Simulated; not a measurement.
## Sr(110): dipole of the cell against applied field, fitted and tested on a withheld row

System: Sr(110), 7 Sr in the cell. Cell as run: a = 6.080, b = 4.299, c = 30.898 Å, angles 90.0, 90.0, 90.0°, 7 atoms. From the study “How Sr(110) screens a field”.

Method: plane-wave DFT, r2SCAN, built-in PAW; screening of a field by a metal slab. The program's warnings: xc potential rough in thin density. The atoms are held at bulk positions with the tabulated experimental lattice constant.

Results; the value marked ? is withheld:

| applied field (V/Å) | dipole of the cell (e·Å) |
| --- | --- |
| -0.1 | -0.2618 |
| -0.03 | ? |
| 0 | 0.0000 |
| 0.03 | 0.0785 |
| 0.1 | 0.2618 |
| 0.15 | 0.3929 |

Q: Fit the rows given and predict the dipole of the cell at applied field = -0.03 V/Å.

**Law.** In a weak field the induced dipole is proportional to the field, so the points should lie on a straight line whose intercept is the permanent dipole. In symbols, p = c0 + c1 F, with dipole of the cell in e·Å.

**Fit.** Least squares on 5 rows: the means are 0.036 for F and 0.09428 for the value; the sums about the means are Sxx = 0.03692 and Sxy = 0.0966796. So c1 = Sxy/Sxx = 2.61862 and c0 = 0.09428 − c1 × 0.036 = 9.5341e-6.

```csv
applied field (V/Å),computed,fit,computed − fit
-0.1,-0.2618,-0.26185,0.00005
0,0.0000,0.00001,-0.00001
0.03,0.0785,0.07857,-0.00007
0.1,0.2618,0.26187,-0.00007
0.15,0.3929,0.39280,0.00010
```

The slope, 2.62 e Å²/V, is the response of the cell; times 14.40 eV Å it is a polarisability volume α of 37.7 Å³. Over the cell's area of 26.14 Å², 4πα/A = 18.1 Å, which in a slab model is d (1 − 1/ε).

**Prediction.** At applied field = -0.03 V/Å the law predicts -0.07855 e·Å. The computed value is -0.0785 e·Å, within one unit of its last digit of the prediction. The row lies between fitted rows, so this is an interpolation. The miss is of the size of the rounding of the printed values.

Measured cost of this study's runs, whether or not they are used above (SCF, r2SCAN, Sr, 7 atoms, k-mesh 8×12×1, cutoff 500 eV): 6 runs, 2.2 to 2.5 min each, on 4 threads of Arm Neoverse V1, shared host.

[Logs are printed without paths, hosts, clocks, repeated set-up lines and the standing remarks that a program may print on its own settings, such as how far it seeks lower states.]

[Hosts, paths, dates, database ids (printed as entryN), source tags and the programs' standing remarks are cut or masked in the printed files.]

[Maps of the electrostatic potential energy from the program leave out the sawtooth potential of an applied field or a dipole correction, so their vacuum need not be flat; planar profiles and work functions include it.]
